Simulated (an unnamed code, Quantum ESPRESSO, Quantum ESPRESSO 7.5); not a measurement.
# 2H-LaI2, 1 layer: response to a perpendicular field

How does 2H-LaI2, 1 layer respond to a gate-like field without added charge?

Method: plane-wave DFT, PBE, GBRV ultrasoft pseudopotentials (geometry and cross-check by the unnamed code with PAW datasets; geometry under PBE), in Quantum ESPRESSO 7.5.

Most raw output is cut from this account.

## (1) The starting structure

The cell holds 3 atoms: 2 I and 1 La. Cell: a = 4.442 Å, b = 4.442 Å, c = 21.393 Å, α = 90.0°, β = 90.0°, γ = 120.0°. It derives from LaI2. Vacuum lies along c.

This sheet is a model structure: its symmetry is held, and its stability is not tested here.

## (2) Relaxation with the unnamed code

The geometry comes first, from a plane-wave PAW code, so that the later runs on this slab share one structure.

Contents of input.yaml:

```yaml
crystal:
  lattice:
    - [4.441932, 0.0, 0.0]
    - [-2.220966, 3.8468259539, 0.0]
    - [0.0, 0.0, 21.3926448915]
  atoms:
    - { symbol: I, position: [0.3333333333, 0.6666666667, 0.3973328236] }
    - { symbol: La, position: [0.0, 0.0, 0.5] }
    - { symbol: I, position: [0.3333333333, 0.6666666667, 0.6026671764] }
kpoints:
  mp_grid: { grid: [6, 6, 1] }
hamiltonian:
  xc: pbe
scf:
  occupations: { method: fermi_dirac, width: 0.05 }
  convergence: { dr2_threshold: 1.0e-08 }
efield:
  axis: 3
  dipole_correction: true
  ramp_position: 0.97
  ramp_width: 0.04
relax:
  f_tol: 0.01
  cell: { fix: [c, alpha, beta] }
output:
  write_potential: true
  write_density: true
  volumetric_format: npy
```

Started as:

```bash
$ dft run input.yaml --threads 4 --pin off --max-ram 8192MiB --backend cpu --events-out ev --progress --plain --runs-dir out
```

Elapsed: 9.2 s, on 4 threads of Arm Neoverse V2, shared host; peak memory 0.63 GiB.

The steps of the relaxation:

```
step  energy less that of the first step (eV)  largest force component (eV/Å)  pressure (GPa)  volume (Å³)
   1                                   0.0000                          0.5982           -0.91       365.54
   2                                  -0.1085                          0.0261           -0.12       360.57
   3                                  -0.1146                          0.0115           -0.06       354.98
   4                                  -0.1164                          0.0019            0.00       349.94
  5*                                  -0.1160                          0.0020            0.00       349.94
```

Relaxation steps marked * repeat the geometry before them on a plane-wave basis chosen anew for their cell, so energy and pressure can jump there.

```
cell as run  before  after  change
      a (Å)   4.442  4.346  -2.2 %
      b (Å)   4.442  4.346  -2.2 %
```

The atoms that moved most (Å, along periodic axes as changes of fractional coordinates times the final cell, across vacuum about the mean position):

```
atom     dx     dy      dz  length
  I1  0.000  0.000   0.117   0.117
  I3  0.000  0.000  -0.117   0.117
```

The relaxed structure:

```xyz
3
Lattice="4.3461 0.0000 0.0000 -2.1730 3.7638 0.0000 0.0000 0.0000 21.3926" Properties=species:S:1:pos:R:3
I     0.0000    2.5092    8.6174
La    0.0000    0.0000   10.6963
I     0.0000    2.5092   12.7752
```

This step gave:

- free energy: -21280.0887 eV
- energy at zero smearing: -21280.0675 eV
- smearing term TS: 0.04226 eV
- Fermi energy: 0.4086 eV
- symmetry operations: 6
- work function of the upper face: 3.846 eV
- work function of the lower face: 3.846 eV
- dipole along the normal: -8.50e-6 e·Å

## (3) Self-consistent run: no field

The zero-field run is the reference. tefield and dipfield are on already, so that all runs share k-points and boundary.

Level of this step: plane-wave DFT, PBE, GBRV ultrasoft pseudopotentials (Quantum ESPRESSO 7.5).

Contents of f0.in:

```
&control
  prefix = 'f0'
  outdir = './out'
  pseudo_dir = './pseudo'
  calculation = 'scf'
  tprnfor = .true.
  tefield = .true.
  dipfield = .true.
/
&system
  ibrav = 0
  nat = 3
  ntyp = 2
  ecutwfc = 40
  ecutrho = 200
  occupations = 'smearing'
  smearing = 'fd'
  degauss = 0.004
  edir = 3
  emaxpos = 0.97
  eopreg = 0.04
  eamp = 0.0
/
&electrons
  conv_thr = 1e-09
  mixing_beta = 0.4
  electron_maxstep = 120
  mixing_mode = 'plain'
/
ATOMIC_SPECIES
  I   126.9045  i_pbe_v1.uspp.F.UPF
  La  138.9055  la_pbe_v1.uspp.F.UPF
CELL_PARAMETERS angstrom
  4.34607414316444 0.00000000000000 -0.00000000000000
  -2.17303707158222 3.76381061471109 -0.00000000000000
  -0.00000000000000 -0.00000000000000 21.39264489150000
ATOMIC_POSITIONS crystal
  I   0.333333333333 0.666666666667 0.402821386060
  La  -0.000000000000 -0.000000000000 0.499999895871
  I   0.333333333333 0.666666666667 0.597178718069
K_POINTS automatic
  6 6 1 0 0 0
```

Started as:

```bash
$ OMP_NUM_THREADS=1 mpirun -n 4 pw.x -nk 2 -in f0.in > f0.out
```

Read from the output:

```
free energy             : -3186.1510 eV
energy at zero smearing : -3186.1275 eV
Fermi energy            : -0.0444 eV
dipole along the normal : 0 e·Å
```

The run needed 15 iterations to bring the estimated error under 1e-09 Ry; the largest force on any atom, held or free, is 0.01 eV/Å.

## (4) Potential by pp.x

The vacuum level is read from the electrostatic potential (plot_num = 11), averaged over planes.

Contents of f0.pot.in:

```
&inputpp
  prefix = 'f0'
  outdir = './out'
  filplot = 'f0.pot.dat'
  plot_num = 11
/
```

Started as:

```bash
$ OMP_NUM_THREADS=1 mpirun -n 4 pp.x -in f0.pot.in > f0.pot.out
```

Numbers from this step:

* work function of the upper face: 3.853 eV
* slope of the potential above: 2.12e-5 eV/Å
* upper vacuum line continued to the top atoms, over the Fermi level: 3.853 eV
* work function of the lower face: 3.853 eV
* slope of the potential below: -1.65e-5 eV/Å
* lower vacuum line continued to the bottom atoms, over the Fermi level: 3.853 eV

The vacuum is flat to 0.1 meV/Å, so its level is well defined. Inside the slab the curve depends on the local part of the pseudopotentials; only the vacuum level has a meaning of its own.

## (5) Bands along a path: no field

The density is frozen and the levels are solved along a path.

f0.bands.in is the input of step 3 with these lines changed:

```diff
@@ -1,7 +1,6 @@
 &control
-  prefix = 'f0'
+  prefix = 'f0.bands'
   outdir = './out'
   pseudo_dir = './pseudo'
-  calculation = 'scf'
-  tprnfor = .true.
+  calculation = 'bands'
   tefield = .true.
@@ -22,8 +21,9 @@
   eamp = 0.0
+  nbnd = 18
 /
 &electrons
-  conv_thr = 1e-09
+  conv_thr = 1e-07
   mixing_beta = 0.4
   electron_maxstep = 120
-  mixing_mode = 'plain'
+  mixing_mode = 'local-TF'
 /
@@ -40,3 +40,7 @@
   I   0.333333333333 0.666666666667 0.597178718069
-K_POINTS automatic
-  6 6 1 0 0 0
+K_POINTS crystal_b
+4
+  0.0000000000 0.0000000000 0.0000000000 14
+  0.5000000000 0.0000000000 0.0000000000 14
+  0.3333333333 0.3333333333 0.0000000000 14
+  0.0000000000 0.0000000000 0.0000000000 1
```

Started as:

```bash
$ cp -r out/f0.save out/f0.bands.save
$ cp out/f0.xml out/f0.bands.xml
$ OMP_NUM_THREADS=1 mpirun -n 4 pw.x -nk 4 -in f0.bands.in > f0.bands.out
```

Band numbers count within the set of bands kept for display. The electronic bands at the labelled points (eV, zero at the Fermi level; # counts the bands kept):

```
  point     #3     #4     #5     #6     #7    #8    #9   #10
      Γ  -3.21  -3.21  -3.09  -3.09   0.34  0.78  1.14  1.14
halfway  -4.00  -3.42  -3.26  -3.19  -0.03  1.01  1.10  1.16
      M  -4.16  -3.70  -3.44  -3.20  -0.15  1.04  1.10  1.13
halfway  -4.14  -3.78  -3.58  -3.43   0.06  1.06  1.11  1.12
      K  -4.11  -4.07  -3.72  -3.54   0.35  0.95  1.12  1.17
halfway  -4.07  -3.71  -3.30  -3.16  -0.04  1.01  1.10  1.15
      Γ  -3.21  -3.21  -3.09  -3.09   0.34  0.78  1.14  1.14
```

## (6) SCF with pw.x: field 0.1 V/Å

eamp is the field in Hartree atomic units (1 a.u. = 51.42 V/Å). With dipfield on, it is the field in the vacuum beside an isolated sheet. The run starts from the density of the one before.

f1.in is the input of step 3 with these lines changed:

```diff
@@ -1,3 +1,3 @@
 &control
-  prefix = 'f0'
+  prefix = 'f1'
   outdir = './out'
@@ -21,3 +21,3 @@
   eopreg = 0.04
-  eamp = 0.0
+  eamp = 0.00194469
 /
@@ -28,2 +28,3 @@
   mixing_mode = 'plain'
+  startingpot = 'file'
 /
```

Started as:

```bash
$ cp -r out/f0.save out/f1.save
$ OMP_NUM_THREADS=1 mpirun -n 4 pw.x -nk 2 -in f1.in > f1.out
```

Numbers from this step:

| Item | Value |
| --- | --- |
| free energy | -3186.1537 eV |
| energy at zero smearing | -3186.1302 eV |
| Fermi energy | -0.0295 eV |
| dipole along the normal | 0.05423 e·Å |

The dipole goes from 0.0000 to 0.0542 e Å, 0.5423 e Å per V/Å.

## (7) Potential by pp.x

Contents of f1.pot.in:

```
&inputpp
  prefix = 'f1'
  outdir = './out'
  filplot = 'f1.pot.dat'
  plot_num = 11
/
```

Started as:

```bash
$ OMP_NUM_THREADS=1 mpirun -n 4 pp.x -in f1.pot.in > f1.pot.out
```

Read from the output:

- slope of the potential above: 0.1000 eV/Å
- upper vacuum line continued to the top atoms, over the Fermi level: 3.761 eV
- slope of the potential below: 0.09998 eV/Å
- lower vacuum line continued to the bottom atoms, over the Fermi level: 3.945 eV

The slope in the vacuum is 0.100 eV/Å for an applied 0.10 V/Å, as it should be.

## (8) Ground state: field 0.2 V/Å

f2.in is the input of step 6 with these lines changed:

```diff
@@ -1,3 +1,3 @@
 &control
-  prefix = 'f1'
+  prefix = 'f2'
   outdir = './out'
@@ -21,3 +21,3 @@
   eopreg = 0.04
-  eamp = 0.00194469
+  eamp = 0.00388938
 /
```

Started as:

```bash
$ cp -r out/f0.save out/f2.save
$ OMP_NUM_THREADS=1 mpirun -n 4 pw.x -nk 2 -in f2.in > f2.out
```

Read from the output:

| Property | Result |
| --- | --- |
| free energy | -3186.1618 eV |
| energy at zero smearing | -3186.1384 eV |
| Fermi energy | -0.0155 eV |
| dipole along the normal | 0.1084 e·Å |

The dipole goes from 0.0000 to 0.1084 e Å, 0.5421 e Å per V/Å.

## (9) Electrostatic potential

Contents of f2.pot.in:

```
&inputpp
  prefix = 'f2'
  outdir = './out'
  filplot = 'f2.pot.dat'
  plot_num = 11
/
```

Started as:

```bash
$ OMP_NUM_THREADS=1 mpirun -n 4 pp.x -in f2.pot.in > f2.pot.out
```

Read from the output:

* slope of the potential above: 0.2000 eV/Å
* upper vacuum line continued to the top atoms, over the Fermi level: 3.672 eV
* slope of the potential below: 0.2000 eV/Å
* lower vacuum line continued to the bottom atoms, over the Fermi level: 4.039 eV

The slope in the vacuum is 0.200 eV/Å for an applied 0.20 V/Å, as it should be.

## (10) Bands along a path: field 0.2 V/Å

f2.bands.in is the input of step 5 with these lines changed:

```diff
@@ -1,3 +1,3 @@
 &control
-  prefix = 'f0.bands'
+  prefix = 'f2.bands'
   outdir = './out'
@@ -20,3 +20,3 @@
   eopreg = 0.04
-  eamp = 0.0
+  eamp = 0.00388938
   nbnd = 18
```

Started as:

```bash
$ cp -r out/f2.save out/f2.bands.save
$ cp out/f2.xml out/f2.bands.xml
$ OMP_NUM_THREADS=1 mpirun -n 4 pw.x -nk 4 -in f2.bands.in > f2.bands.out
```

Band numbers count within the set of bands kept for display. The electronic bands at the labelled points (eV, zero at the Fermi level; # counts the bands kept):

```
  point     #3     #4     #5     #6     #7    #8    #9   #10
      Γ  -3.22  -3.22  -3.07  -3.07   0.34  0.78  1.14  1.14
halfway  -3.99  -3.43  -3.25  -3.18  -0.03  1.01  1.10  1.16
      M  -4.16  -3.70  -3.44  -3.19  -0.15  1.04  1.10  1.13
halfway  -4.14  -3.78  -3.58  -3.43   0.06  1.06  1.11  1.12
      K  -4.11  -4.07  -3.72  -3.53   0.35  0.95  1.12  1.17
halfway  -4.06  -3.71  -3.30  -3.16  -0.04  1.01  1.10  1.15
      Γ  -3.22  -3.22  -3.07  -3.07   0.34  0.78  1.14  1.14
```

Upper empty bands that drop with the field can be states of the vacuum, held by the sawtooth; they depend on the cell's width.

## (11) Self-consistent run: field 0.4 V/Å

f3.in is the input of step 8 with these lines changed:

```diff
@@ -1,3 +1,3 @@
 &control
-  prefix = 'f2'
+  prefix = 'f3'
   outdir = './out'
@@ -21,3 +21,3 @@
   eopreg = 0.04
-  eamp = 0.00388938
+  eamp = 0.00777876
 /
```

Started as:

```bash
$ cp -r out/f0.save out/f3.save
$ OMP_NUM_THREADS=1 mpirun -n 4 pw.x -nk 2 -in f3.in > f3.out
```

Numbers from this step:

```
free energy             : -3186.1943 eV
energy at zero smearing : -3186.1709 eV
Fermi energy            : 0.0094 eV
dipole along the normal : 0.2170 e·Å
```

The dipole goes from 0.0000 to 0.2170 e Å, 0.5424 e Å per V/Å.

## (12) Electrostatic potential

Contents of f3.pot.in:

```
&inputpp
  prefix = 'f3'
  outdir = './out'
  filplot = 'f3.pot.dat'
  plot_num = 11
/
```

Started as:

```bash
$ OMP_NUM_THREADS=1 mpirun -n 4 pp.x -in f3.pot.in > f3.pot.out
```

This step gave:

| Property | Result |
| --- | --- |
| slope of the potential above | 0.4000 eV/Å |
| upper vacuum line continued to the top atoms, over the Fermi level | 3.496 eV |
| slope of the potential below | 0.4000 eV/Å |
| lower vacuum line continued to the bottom atoms, over the Fermi level | 4.233 eV |

The slope in the vacuum is 0.400 eV/Å for an applied 0.40 V/Å, as it should be.

Each curve counts from the Fermi level of its own run.

The potential energy (potential at 0 V/Å) oscillates, so the rows of the table below give means over windows of 1 Å about each position, cut where the curve ends. Its maxima inside the range that stand out by 2 % of the span (Å: eV): 9.6: -2.69, 11.8: -2.69. Its minima: 8.7: -11.6, 10.7: -7.67, 12.7: -11.6.

The runs together. Potential energy against z; means over each step:

```
z (Å)  potential at 0 V/Å (eV)  potential at 0.1 V/Å (eV)  potential at 0.2 V/Å (eV)  potential at 0.4 V/Å (eV)
    0                     3.85                       3.19                       2.53                       1.22
    1                     3.85                       3.18                       2.52                       1.19
    2                     3.85                       3.28                       2.72                       1.59
    3                     3.85                       3.38                       2.92                       1.99
    4                     3.85                       3.48                       3.12                       2.39
    5                     3.85                       3.58                       3.31                       2.78
    6                     3.82                       3.65                       3.48                       3.15
    7                     3.28                       3.20                       3.12                       2.96
    8                    -4.22                      -4.26                      -4.29                      -4.36
    9                    -8.29                      -8.31                      -8.33                      -8.36
   10                    -5.02                      -5.03                      -5.04                      -5.05
   11                    -6.78                      -6.77                      -6.77                      -6.76
   12                    -5.13                      -5.11                      -5.10                      -5.06
   13                    -8.75                      -8.73                      -8.70                      -8.65
   14                     1.97                       2.03                       2.09                       2.21
   15                     3.76                       3.90                       4.03                       4.31
   16                     3.85                       4.08                       4.31                       4.78
   17                     3.85                       4.18                       4.52                       5.19
   18                     3.85                       4.28                       4.72                       5.59
   19                     3.85                       4.38                       4.92                       5.99
   20                     3.85                       4.48                       5.12                       6.39
   21                     3.85                       4.25                       4.64                       5.44
```

## (13) Band structure: field 0.4 V/Å

f3.bands.in is the input of step 10 with these lines changed:

```diff
@@ -1,3 +1,3 @@
 &control
-  prefix = 'f2.bands'
+  prefix = 'f3.bands'
   outdir = './out'
@@ -20,3 +20,3 @@
   eopreg = 0.04
-  eamp = 0.00388938
+  eamp = 0.00777876
   nbnd = 18
```

Started as:

```bash
$ cp -r out/f3.save out/f3.bands.save
$ cp out/f3.xml out/f3.bands.xml
$ OMP_NUM_THREADS=1 mpirun -n 4 pw.x -nk 4 -in f3.bands.in > f3.bands.out
```

Band numbers count within the set of bands kept for display. Electronic bands along the path, in eV, zero at the Fermi level; # counts the bands kept:

```
  point     #3     #4     #5     #6     #7    #8    #9   #10
      Γ  -3.25  -3.25  -3.04  -3.04   0.33  0.78  1.14  1.14
halfway  -3.96  -3.45  -3.25  -3.16  -0.03  1.01  1.10  1.17
      M  -4.16  -3.72  -3.43  -3.18  -0.15  1.04  1.11  1.13
halfway  -4.16  -3.79  -3.57  -3.41   0.06  1.07  1.11  1.12
      K  -4.13  -4.06  -3.71  -3.52   0.35  0.95  1.12  1.17
halfway  -4.04  -3.72  -3.30  -3.15  -0.04  1.01  1.10  1.15
      Γ  -3.25  -3.25  -3.04  -3.04   0.33  0.78  1.14  1.14
```

Upper empty bands that drop with the field can be states of the vacuum, held by the sawtooth; they depend on the cell's width.

## (14) Valence density

The density shows how far the electrons spill into the vacuum.

Contents of f0.rho.in:

```
&inputpp
  prefix = 'f0'
  outdir = './out'
  filplot = 'f0.rho.dat'
  plot_num = 0
/
```

Started as:

```bash
$ OMP_NUM_THREADS=1 mpirun -n 4 pp.x -in f0.rho.in > f0.rho.out
```

This step gave:

| Quantity | Value |
| --- | --- |
| electrons by integration | 25.00 e |

Mean over planes. Valence density, planar mean against z:

```
z (Å)  valence density, planar mean (e/Å³)
  4.5                               1.1e-5
  5.0                               4.9e-5
  5.5                               2.2e-4
  6.0                               9.8e-4
  6.5                              0.00443
  7.0                               0.0197
  7.5                               0.0784
  8.0                                0.180
  8.5                                0.223
  9.0                                0.214
  9.5                                0.203
 10.0                                0.285
 10.5                                0.356
 11.0                                0.360
 11.5                                0.249
 12.0                                0.210
 12.5                                0.218
 13.0                                0.208
 13.5                                0.165
 14.0                               0.0597
 14.5                               0.0143
 15.0                              0.00320
 15.5                               7.1e-4
 16.0                               1.6e-4
 16.5                               3.5e-5
```

Valence density in the ca plane at fractional y = 0.667, with atoms of I within 0.2 Å of it. It is the smooth field of the valence electrons, not physical close to the nuclei.

Ten steps, logarithmic in the rise over the least value, from '0' (0.0 e/Å³) to '9' (1.3 e/Å³), each cell a mean:
```
00000000000000011234444456654444322100000000
00000000000000001123333566654333221000000000
00000000000000011233444456654444322100000000
00000000000000013456655455545566543210000000
00000000000000134677876544456778765310000000
00000000000000246787787644457877886421000000
00000000000001246879878654467789687531000000
00000000000001246879978654467789687531000000
00000000000000246787787644457877886421000000
00000000000000134678876544456788765310000000
00000000000000013456665455545566543210000000
```
Columns run along c (16.0 Å, from fractional 0.08 to 0.83 of the cell), rows up along a (4.3 Å). Atoms in or near the plane, at fractional coordinates: I at (0.40, 0.33), I at (0.60, 0.33).

The density integrates to 25.000 electrons, as the 25 of the input ask.

## (15) Valence density

Contents of f2.rho.in:

```
&inputpp
  prefix = 'f2'
  outdir = './out'
  filplot = 'f2.rho.dat'
  plot_num = 0
/
```

Started as:

```bash
$ OMP_NUM_THREADS=1 mpirun -n 4 pp.x -in f2.rho.in > f2.rho.out
```

(Part 1 of 2 ends here.)

[Logs are printed without paths, hosts, clocks, repeated set-up lines and the standing remarks that a program may print on its own settings, such as how far it seeks lower states.]

[Hosts, paths, dates, database ids (printed as entryN), source tags and the programs' standing remarks are cut or masked in the printed files.]

[Maps of the electrostatic potential energy from the unnamed code leave out the sawtooth potential of an applied field or a dipole correction, so their vacuum need not be flat; planar profiles and work functions include it.]
